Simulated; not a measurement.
# Simulated STM of Pb(111)-(2x2)-Cl, bridge site

What would an STM show on Pb(111)-(2x2)-Cl, bridge site at several biases?

Calculated with an electronic-structure code; plane-wave DFT, PBE, built-in PAW, in the first sound run; inputs show where later runs differ.

**1. The starting structure**

The cell holds 17 atoms: 16 Pb and 1 Cl. Cell: a = 7.000 Å, b = 7.000 Å, c = 27.399 Å, α = 90.0°, β = 90.0°, γ = 60.0°. Vacuum lies along c.

**2. Relaxation**

The structure is relaxed first, because levels and dipoles at a surface follow the positions of the outer atoms.

input.yaml

```yaml
crystal:
  lattice:
    - [7.0003571337, 0.0, 0.0]
    - [3.5001785669, 6.0624871134, 0.0]
    - [0.0, 0.0, 27.3994673425]
  atoms:
    - { symbol: Pb, position: [0.0, 0.0, 0.3102250089] }
    - { symbol: Pb, position: [0.0, 0.5, 0.3102250089] }
    - { symbol: Pb, position: [0.5, 0.0, 0.3102250089] }
    - { symbol: Pb, position: [0.5, 0.5, 0.3102250089] }
    - { symbol: Pb, position: [0.16666667, 0.16666667, 0.4145293662] }
    - { symbol: Pb, position: [0.16666667, 0.66666667, 0.4145293662] }
    - { symbol: Pb, position: [0.66666667, 0.16666667, 0.4145293662] }
    - { symbol: Pb, position: [0.66666667, 0.66666667, 0.4145293662] }
    - { symbol: Pb, position: [0.33333333, 0.33333333, 0.5188337236] }
    - { symbol: Pb, position: [0.33333333, 0.83333333, 0.5188337236] }
    - { symbol: Pb, position: [0.83333333, 0.33333333, 0.5188337236] }
    - { symbol: Pb, position: [0.83333333, 0.83333333, 0.5188337236] }
    - { symbol: Pb, position: [0.0, 0.0, 0.6231380809] }
    - { symbol: Pb, position: [0.0, 0.5, 0.6231380809] }
    - { symbol: Pb, position: [0.5, 0.0, 0.6231380809] }
    - { symbol: Pb, position: [0.5, 0.5, 0.6231380809] }
    - { symbol: Cl, position: [0.25, 0.0, 0.6897749911] }
kpoints:
  mp_grid: { grid: [5, 5, 1] }
hamiltonian:
  xc: pbe
scf:
  occupations: { method: fermi_dirac, width: 0.1 }
  convergence: { dr2_threshold: 1.0e-08 }
efield:
  axis: 3
  dipole_correction: true
  ramp_position: 0.97
  ramp_width: 0.06
relax:
  f_tol: 0.015
  max_steps: 90
  constraints: [{ sites: [0, 1, 2, 3, 4, 5, 6, 7] }]
output:
  write_potential: true
  write_density: true
  volumetric_format: npy
```

Run with:

```bash
$ dft run input.yaml --threads 4 --pin off --max-ram 12288MiB --backend cpu --events-out ev --progress --plain --runs-dir out
```

Numbers of over 12 decimals in the logs are rounded to 6 here.

The program printed:

```text
Engine: dft, x86_64-unknown-linux-gnu
Pseudopotentials: kind: paw
Pseudopotential: Pb, paw, valence charge 14, recommended cutoff 420 eV (normal), Pb.paw
Pseudopotential: Cl, paw, valence charge 7, recommended cutoff 420 eV (normal), Cl.paw
Functional definition: PBE
  parameter kappa = 0.804
  parameter beta = 0.066725
  exchange = pbe_x(kappa = kappa, mu = beta*pi^2/3)
  correlation = pbe_c(beta = beta)
Crystal: 17 atoms, lattice volume = 1162.822 Å³
Basis set: ecut = 420 eV, 22765 PW (Γ), exchange–correlation on 96×96×384 points (8 copies of the dense FFT grid, shifted against one another)
Bands: 139, of which v1, the nominal top of the filled ones, is band 116 counted from 1 (115 counted from 0)
Symmetry: 2 space group operations
Space group: Cm (ITA 8), of the structure as read, at distance tolerance 1.1e-4 Å
k-points: 9 of 25 (time reversal used)
Non-local potential: Pb, projectors of the file, l = 0: 2, l = 1: 2, l = 2: 2, l = 3: 2
Non-local potential: Cl, projectors of the file, l = 0: 2, l = 1: 2, l = 2: 2
PAW form: soft (Blöchl's): semilocal exchange-correlation on the pseudo side does not see the compensation charge
PAW one-centre angular grid: Pb, 590 points (default); XC on 64 Gauss nodes
PAW one-centre angular grid: Cl, 110 points (default); XC on 64 Gauss nodes
Initial density: superposition of atomic densities (neutral atoms: chi_scale 0, normalization atom), corrected by the library's trained network
Initial wavefunctions: pseudopotential atomic-orbital guess
Functional: x = pbe(κ = 0.804, μ = 0.219515), c = pbe(β = 0.066725)
SCF iter   1: F=—  HF=-191581.553185 eV  |F-HF|=—  |Δ(HF+E_count)|=         —  Δρ=1.27e-3  dr2=5.19e-1  ethr=1.77e-3  p=-0.056 e·Å  D=-8.79e-3 V/Å  ΔV_dip=0.24 eV  dr2_dipole=3.10e-1  V_vac-E_F(+/−)=4.00/3.76 eV  ⟨swp⟩=8.0  Hψ=5732  notcnv=0  defer=7
efield: sawtooth ramp at fractional position 0.9700 (set: `efield.ramp_position`, or a place that a band, a saddle search or an elastic batch's reference lends), width 0.0600; the density the first Hamiltonian is built on has a dipole p = -0.056 e·Å; the dipole correction subtracts the counter field D = -8.79e-3 V/Å, which shifts the + side's vacuum level by +0.24 eV against the − side's; the planar-averaged density in the ramp window peaks in size at 2.3e-5 e/Å³
preconditioner: auto → LDOS  [metal: Δε(μ)=0.040 eV  Ē_g=15.570 eV  σ=0.100 eV  W_gap=0.10  n_scr=168 (ndim 8)  ℏωp=16.6 eV  f_vac=0.525  D(μ)=8.61/eV (n_scr^D=40)  β→1.0]
SCF iter   2: F=—  HF=-191581.540154 eV  |F-HF|=—  |Δ(HF+E_count)|=   1.30e-2  Δρ=6.07e-4  dr2=1.27e-2  ethr=2.24e-4  p=-0.124 e·Å  D=-1.93e-2 V/Å  ΔV_dip=0.53 eV  dr2_dipole=4.85e-3  V_vac-E_F(+/−)=4.27/3.74 eV  ⟨swp⟩=2.3  Hψ=1588  notcnv=0  defer=21
SCF iter   3: F=—  HF=-191581.539127 eV  |F-HF|=—  |Δ(HF+E_count)|=   1.03e-3  Δρ=3.96e-4  dr2=4.12e-3  ethr=5.48e-6  p=-0.104 e·Å  D=-1.62e-2 V/Å  ΔV_dip=0.44 eV  dr2_dipole=7.54e-4  V_vac-E_F(+/−)=4.21/3.77 eV  ⟨swp⟩=2.9  Hψ=2307  notcnv=0  defer=21
SCF iter   4: F=—  HF=-191581.538288 eV  |F-HF|=—  |Δ(HF+E_count)|=   8.38e-4  Δρ=5.37e-5  dr2=8.30e-5  ethr=1.79e-6  p=-0.107 e·Å  D=-1.67e-2 V/Å  ΔV_dip=0.46 eV  dr2_dipole=1.99e-5  V_vac-E_F(+/−)=4.23/3.77 eV  ⟨swp⟩=2.0  Hψ=2264  notcnv=0  defer=21
SCF iter   5: F=—  HF=-191581.538297 eV  |F-HF|=—  |Δ(HF+E_count)|=   8.29e-6  Δρ=2.54e-5  dr2=1.17e-5  ethr=3.59e-8  p=-0.107 e·Å  D=-1.66e-2 V/Å  ΔV_dip=0.45 eV  dr2_dipole=4.06e-9  V_vac-E_F(+/−)=4.23/3.78 eV  ⟨swp⟩=2.0  Hψ=2289  notcnv=0  defer=21
SCF iter   6: F=—  HF=-191581.538854 eV  |F-HF|=—  |Δ(HF+E_count)|=   5.58e-4  Δρ=5.88e-6  dr2=5.71e-7  ethr=5.06e-9  p=-0.106 e·Å  D=-1.66e-2 V/Å  ΔV_dip=0.45 eV  dr2_dipole=1.83e-8  V_vac-E_F(+/−)=4.23/3.78 eV  ⟨swp⟩=2.0  Hψ=2304  notcnv=0  defer=21
SCF iter   7: F=—  HF=-191581.538855 eV  |F-HF|=—  |Δ(HF+E_count)|=   3.04e-7  Δρ=1.59e-6  dr2=4.11e-8  ethr=2.47e-10  p=-0.106 e·Å  D=-1.66e-2 V/Å  ΔV_dip=0.45 eV  dr2_dipole=5.70e-10  V_vac-E_F(+/−)=4.23/3.78 eV  ⟨swp⟩=2.1  Hψ=2286  notcnv=0  defer=21
SCF iter   8: F=-191581.538855 eV  HF=-191581.538855 eV  |F-HF|=1.01e-8  |Δ(HF+E_count)|=   4.49e-8  Δρ=5.76e-7  dr2=5.25e-9  ethr=4.33e-12  p=-0.106 e·Å  D=-1.66e-2 V/Å  ΔV_dip=0.45 eV  dr2_dipole=3.55e-11  V_vac-E_F(+/−)=4.23/3.78 eV  ⟨swp⟩=10.4  Hψ=9378  notcnv=0
SCF 1 converged in 8 iterations: F = -191581.538855 eV  dr2 = 5.25e-9
  greatest PAW one-centre occupation: 0.980 electrons in one spin orbital (limit 2), on the Pb atom at site 12 (counted from 0), in its partial waves of l = 2
relax step   1: F+E_penalty+E_count = -191581.53885466 eV  Δ(F+E_penalty+E_count) = +0.000e0 eV  max|allowed force component| = 3.046e0 eV/Å  Δτ_max = 0.0000 Å  (8 SCF iters, accepted)
Initial density: handed on by an earlier stage of this run
Initial wavefunctions: those handed on with the density
iter 1 solved again at ethr=2.10e-4 eV; its pass at ethr=3.10e-3 eV (dr2=4.86e-1 eV) is discarded
SCF iter   1: F=—  HF=-191582.134086 eV  |F-HF|=—  |Δ(HF+E_count)|=         —  Δρ=2.26e-3  dr2=4.91e-1  ethr=2.10e-4  p=-0.106 e·Å  D=-1.66e-2 V/Å  ΔV_dip=0.45 eV  dr2_dipole=2.28e-1  V_vac-E_F(+/−)=4.26/3.81 eV  ⟨swp⟩=1.0  Hψ=5139  notcnv=0  defer=29
efield: sawtooth ramp at fractional position 0.9700 (set: `efield.ramp_position`, or a place that a band, a saddle search or an elastic batch's reference lends), width 0.0600; the density the first Hamiltonian is built on has a dipole p = -0.106 e·Å; the dipole correction subtracts the counter field D = -1.66e-2 V/Å, which shifts the + side's vacuum level by +0.45 eV against the − side's; the planar-averaged density in the ramp window peaks in size at 1.9e-7 e/Å³
preconditioner: auto → LDOS  [metal: Δε(μ)=0.034 eV  Ē_g=15.538 eV  σ=0.100 eV  W_gap=0.08  n_scr=168 (ndim 8)  ℏωp=16.6 eV  f_vac=0.524  D(μ)=8.91/eV (n_scr^D=40)  β→1.0]
SCF iter   2: F=—  HF=-191582.076546 eV  |F-HF|=—  |Δ(HF+E_count)|=   5.75e-2  Δρ=1.66e-3  dr2=5.78e-2  ethr=2.10e-4  p=-0.244 e·Å  D=-3.80e-2 V/Å  ΔV_dip=1.04 eV  dr2_dipole=7.91e-3  V_vac-E_F(+/−)=4.82/3.78 eV  ⟨swp⟩=2.1  Hψ=1723  notcnv=0  defer=29
SCF iter   3: F=—  HF=-191582.064171 eV  |F-HF|=—  |Δ(HF+E_count)|=   1.24e-2  Δρ=5.95e-4  dr2=7.36e-3  ethr=2.50e-5  p=-0.214 e·Å  D=-3.33e-2 V/Å  ΔV_dip=0.91 eV  dr2_dipole=5.29e-4  V_vac-E_F(+/−)=4.70/3.79 eV  ⟨swp⟩=2.0  Hψ=2537  notcnv=0  defer=31
SCF iter   4: F=—  HF=-191582.062152 eV  |F-HF|=—  |Δ(HF+E_count)|=   2.02e-3  Δρ=7.85e-5  dr2=1.57e-4  ethr=3.19e-6  p=-0.225 e·Å  D=-3.51e-2 V/Å  ΔV_dip=0.96 eV  dr2_dipole=4.51e-6  V_vac-E_F(+/−)=4.75/3.79 eV  ⟨swp⟩=2.3  Hψ=2270  notcnv=0  defer=31
[...]
SCF iter   8: F=-191582.170976 eV  HF=-191582.170976 eV  |F-HF|=2.53e-9  |Δ(HF+E_count)|=   3.06e-8  Δρ=4.80e-7  dr2=5.40e-9  ethr=4.33e-12  p=-0.286 e·Å  D=-4.45e-2 V/Å  ΔV_dip=1.22 eV  dr2_dipole=1.10e-9  V_vac-E_F(+/−)=5.02/3.80 eV  ⟨swp⟩=10.3  Hψ=9326  notcnv=0
SCF 3 converged in 8 iterations: F = -191582.170976 eV  dr2 = 5.40e-9
relax step   3: F+E_penalty+E_count = -191582.17097581 eV  Δ(F+E_penalty+E_count) = -1.083e-1 eV  max|allowed force component| = 2.915e-1 eV/Å  Δτ_max = 0.1916 Å  (8 SCF iters, accepted)
[...]
relax step   4: F+E_penalty+E_count = -191582.21746098 eV  Δ(F+E_penalty+E_count) = -4.649e-2 eV  max|allowed force component| = 1.417e-1 eV/Å  Δτ_max = 0.2000 Å  (8 SCF iters, accepted)
[...]
relax step   5: F+E_penalty+E_count = -191582.22799278 eV  Δ(F+E_penalty+E_count) = -1.053e-2 eV  max|allowed force component| = 2.830e-2 eV/Å  Δτ_max = 0.1192 Å  (8 SCF iters, accepted)
SCF iter   1: F=—  HF=-191582.228618 eV  |F-HF|=—  |Δ(HF+E_count)|=         —  Δρ=1.50e-4  dr2=5.92e-4  ethr=5.68e-6  p=-0.328 e·Å  D=-5.11e-2 V/Å  ΔV_dip=1.40 eV  dr2_dipole=1.00e-5  V_vac-E_F(+/−)=5.21/3.81 eV  ⟨swp⟩=3.6  Hψ=3073  notcnv=0  defer=30
efield: sawtooth ramp at fractional position 0.9700 (set: `efield.ramp_position`, or a place that a band, a saddle search or an elastic batch's reference lends), width 0.0600; the density the first Hamiltonian is built on has a dipole p = -0.328 e·Å; the dipole correction subtracts the counter field D = -5.11e-2 V/Å, which shifts the + side's vacuum level by +1.40 eV against the − side's; the planar-averaged density in the ramp window peaks in size at 3.2e-7 e/Å³
preconditioner: auto → LDOS  [metal: Δε(μ)=0.040 eV  Ē_g=15.480 eV  σ=0.100 eV  W_gap=0.10  n_scr=168 (ndim 8)  ℏωp=16.6 eV  f_vac=0.514  D(μ)=9.12/eV (n_scr^D=40)  β→1.0]
SCF iter   2: F=—  HF=-191582.228573 eV  |F-HF|=—  |Δ(HF+E_count)|=   4.56e-5  Δρ=7.45e-5  dr2=1.69e-4  ethr=2.56e-7  p=-0.327 e·Å  D=-5.09e-2 V/Å  ΔV_dip=1.40 eV  dr2_dipole=3.66e-5  V_vac-E_F(+/−)=5.21/3.81 eV  ⟨swp⟩=2.0  Hψ=2486  notcnv=0  defer=30
SCF iter   3: F=—  HF=-191582.228557 eV  |F-HF|=—  |Δ(HF+E_count)|=   1.55e-5  Δρ=3.78e-5  dr2=2.81e-5  ethr=7.33e-8  p=-0.327 e·Å  D=-5.08e-2 V/Å  ΔV_dip=1.39 eV  dr2_dipole=9.12e-7  V_vac-E_F(+/−)=5.20/3.81 eV  ⟨swp⟩=2.0  Hψ=2271  notcnv=0  defer=30
SCF iter   4: F=—  HF=-191582.228535 eV  |F-HF|=—  |Δ(HF+E_count)|=   2.21e-5  Δρ=6.37e-6  dr2=7.13e-7  ethr=1.22e-8  p=-0.327 e·Å  D=-5.09e-2 V/Å  ΔV_dip=1.39 eV  dr2_dipole=1.20e-8  V_vac-E_F(+/−)=5.21/3.81 eV  ⟨swp⟩=2.9  Hψ=2307  notcnv=0  defer=30
SCF iter   5: F=—  HF=-191582.229106 eV  |F-HF|=—  |Δ(HF+E_count)|=   5.70e-4  Δρ=2.59e-6  dr2=1.44e-7  ethr=3.09e-10  p=-0.327 e·Å  D=-5.09e-2 V/Å  ΔV_dip=1.39 eV  dr2_dipole=1.16e-8  V_vac-E_F(+/−)=5.21/3.81 eV  ⟨swp⟩=3.0  Hψ=2383  notcnv=0  defer=30
SCF iter   6: F=-191582.229106 eV  HF=-191582.229106 eV  |F-HF|=1.01e-8  |Δ(HF+E_count)|=   1.43e-8  Δρ=6.83e-7  dr2=8.83e-9  ethr=4.33e-12  p=-0.327 e·Å  D=-5.09e-2 V/Å  ΔV_dip=1.39 eV  dr2_dipole=7.46e-10  V_vac-E_F(+/−)=5.21/3.81 eV  ⟨swp⟩=8.0  Hψ=9487  notcnv=0
SCF 6 converged in 6 iterations: F = -191582.229106 eV  dr2 = 8.83e-9
relax step   6: F+E_penalty+E_count = -191582.22910569 eV  Δ(F+E_penalty+E_count) = -1.113e-3 eV  max|allowed force component| = 4.837e-3 eV/Å  Δτ_max = 0.0222 Å  (6 SCF iters, accepted)
NSCF: frozen V_eff on 9 k-points
the band table was solved once a step of the walk had ended and its energy, with any forces and stress, was formed, with the checks that follow a solve (5798 applications of the Hamiltonian). They found nothing against the state; the energy, forces and stress were not computed again (output.eigenvalues in the input reference)
SCF converged after 6 iterations
Free energy (F): -191582.229106 eV
Harris-Foulkes:  -191582.229106 eV  (|F-HF|=1.01e-8)
Internal energy: -191581.932663 eV  (E = F + TS)
E sigma→0 (E₀):  -191582.080884 eV
Entropy (-TS):   -0.296443 eV (-17.438 meV/atom)
Fermi energy:    2.124993 eV
Dipole field:    D = -0.050877 V/Å  (p = -0.326946 e·Å, saw-weighted, corrected)
Work function:   Φ+ = 5.2050 eV   Φ− = 3.8110 eV
Levels:          The Fermi level and band energies are counted from a zero that moves with the ramp; work functions are not
--- Per-component energies (eV) ---
  E_band       = -2582.810311
  E_kinetic    = 4773.741022
  E_local      = -182280.755535  (includes V_loc(G=0)·N_el)
  E_nonlocal   = 5620.984913
  E_hartree    = 88446.905204
  E_xc         = -3634.323298
  E_vxc        = -2234.370959  (∫ρ·V_xc dr)
  E_paw        = -167145.888288  (= ΣΔE_a)
  E_vpaw       = -5348.862259  (= ΣTr[D̂ρ^β])
  E_aug_tail   = 0.000861  (compensation charges beyond the density's cutoff)
  E_efield     = 0.008317  (sawtooth field / dipole correction)
  E_vefield    = -7.358455  (∫n·V_field dr)
  E_ewald      = 62637.394142
  E_smearing   = -0.296443  (= −TS)
  E_closure    = -0.000000  (closes the sum)
  Σ components = -191582.229106   (vs F -191582.229106, Δ=0.00e0)
--- Forces (eV/Å), atoms counted from 1 ---
  atom   1  Pb     0.02727494     0.02938779     0.05956051
  atom   2  Pb    -0.00000000    -0.02345999     0.03014208
  atom   3  Pb    -0.02727494     0.02938779     0.05956051
  atom   4  Pb    -0.00000000    -0.02129192     0.01292419
  atom   5  Pb    -0.00000000    -0.01729205    -0.08225994
  atom   6  Pb     0.01244566    -0.01834848    -0.02066750
  atom   7  Pb     0.00000000     0.04421975    -0.04353126
  atom   8  Pb    -0.01244566    -0.01834848    -0.02066750
  atom   9  Pb    -0.00067485    -0.00033412     0.00075744
  atom  10  Pb    -0.00000000    -0.00483686    -0.00148951
  atom  11  Pb     0.00067485    -0.00033412     0.00075744
  atom  12  Pb    -0.00000000    -0.00164503    -0.00011224
  atom  13  Pb     0.00133924     0.00137633     0.00339391
  atom  14  Pb    -0.00000000    -0.00216264     0.00021950
  atom  15  Pb    -0.00133924     0.00137633     0.00339391
  atom  16  Pb     0.00000000     0.00086516     0.00194582
  atom  17  Cl     0.00000000     0.00143915    -0.00393413
  max |Σ_I F_I| component: 6.77e-6 eV/Å
--- Band table (eV; the first three rows and the last of 9) ---
  k-point 0: bands = [... 112 lower, 0.2619, 1.0548, 2.9110, 3.0238, 3.0987, 3.1824, 3.3315, 3.3583, ... 19 higher]
  k-point 1: bands = [... 112 lower, 1.0036, 1.2710, 1.9740, 2.5514, 2.6406, 3.3202, 3.4698, 3.5596, ... 19 higher]
  k-point 2: bands = [... 112 lower, 1.5852, 1.8157, 1.8531, 2.1562, 2.6112, 2.6422, 2.7715, 2.9440, ... 19 higher]
  k-point 8: bands = [... 112 lower, 1.5975, 1.7492, 2.0803, 2.1798, 2.2734, 2.3822, 2.5158, 2.7164, ... 19 higher]
--- Relaxed structure (6 steps of the walk, 6 accepted, 0 SCFs on fresh bases) ---
  F+E_penalty+E_count = -191582.22910569 eV   max|allowed force component| = 4.837e-3 eV/Å
  atoms:
    - { symbol: Pb, position: [0.0, 0.0, 0.3102250089] }
    - { symbol: Pb, position: [5.551115123125783e-17, 0.5, 0.3102250089] }
    - { symbol: Pb, position: [0.5, 0, 0.3102250089] }
    - { symbol: Pb, position: [0.5, 0.5, 0.3102250089] }
    - { symbol: Pb, position: [0.166666665, 0.166667, 0.414529] }
    - { symbol: Pb, position: [0.166666665, 0.66666667, 0.414529] }
    - { symbol: Pb, position: [0.666667, 0.166667, 0.414529] }
    - { symbol: Pb, position: [0.666667, 0.66666667, 0.414529] }
    - { symbol: Pb, position: [0.337294, 0.334256, 0.523609] }
    - { symbol: Pb, position: [0.331309, 0.837382, 0.525732] }
    - { symbol: Pb, position: [0.828450, 0.334256, 0.523609] }
    - { symbol: Pb, position: [0.837523, 0.824954, 0.521338] }
    - { symbol: Pb, position: [0.00185813, -0.00458414, 0.633619] }
    - { symbol: Pb, position: [-0.00116915, 0.502338, 0.625663] }
    - { symbol: Pb, position: [0.502726, -0.00458414, 0.633619] }
    - { symbol: Pb, position: [0.504431, 0.491138, 0.628005] }
    - { symbol: Cl, position: [0.248197, 0.00360521, 0.715788] }
```

Elapsed: 2.3 min, on 4 threads of AMD EPYC 9R14 (Zen 4), shared host; peak memory 3.5 GiB; 8.9 min of CPU time.

This run has no spin polarisation although its electron count is odd.

Relaxation path:

| step | energy less that of the first step (eV) | largest force component (eV/Å) |
| --- | --- | --- |
| 1 | 0.0000 | 3.0463 |
| 2 | -0.5239 | 0.8800 |
| 3 | -0.6321 | 0.2915 |
| 4 | -0.6786 | 0.1417 |
| 5 | -0.6891 | 0.0283 |
| 6 | -0.6903 | 0.0048 |

Forces are held to the 2 operations that the run works with; a distortion that breaks them can't arise in this run.

The atoms that moved most (Å):

| atom | dx | dy | dz | length |
| --- | --- | --- | --- | --- |
| Cl17 | 0.000 | 0.022 | 0.713 | 0.713 |
| Pb15 | 0.003 | -0.028 | 0.287 | 0.289 |
| Pb13 | -0.003 | -0.028 | 0.287 | 0.289 |
| Pb10 | 0.000 | 0.025 | 0.189 | 0.191 |
| Pb16 | 0.000 | -0.054 | 0.133 | 0.144 |
| Pb9 | 0.031 | 0.006 | 0.131 | 0.135 |
| Pb11 | -0.031 | 0.006 | 0.131 | 0.135 |
| Pb12 | 0.000 | -0.051 | 0.069 | 0.085 |

Numbers from this step:

* energy at zero smearing: -191582.0809 eV
* work function, upper face: 5.205 eV
* work function, lower face: 3.811 eV
* dipole along the normal: -0.3269 e·Å
* step between the vacuum levels: 1.394 eV

The relaxation took 6 steps and lowered the energy by 0.69 eV; the largest force on the free atoms ends at 0.0048 eV/Å.

The work function of the upper face is 5.20 eV.

(Part 1 of 4 ends here.)

[Logs are printed without paths, hosts, clocks, repeated set-up lines and the standing remarks that a program may print on its own settings, such as how far it seeks lower states.]

[Hosts, paths, dates, database ids (printed as entryN), source tags and the programs' standing remarks are cut or masked in the printed files.]
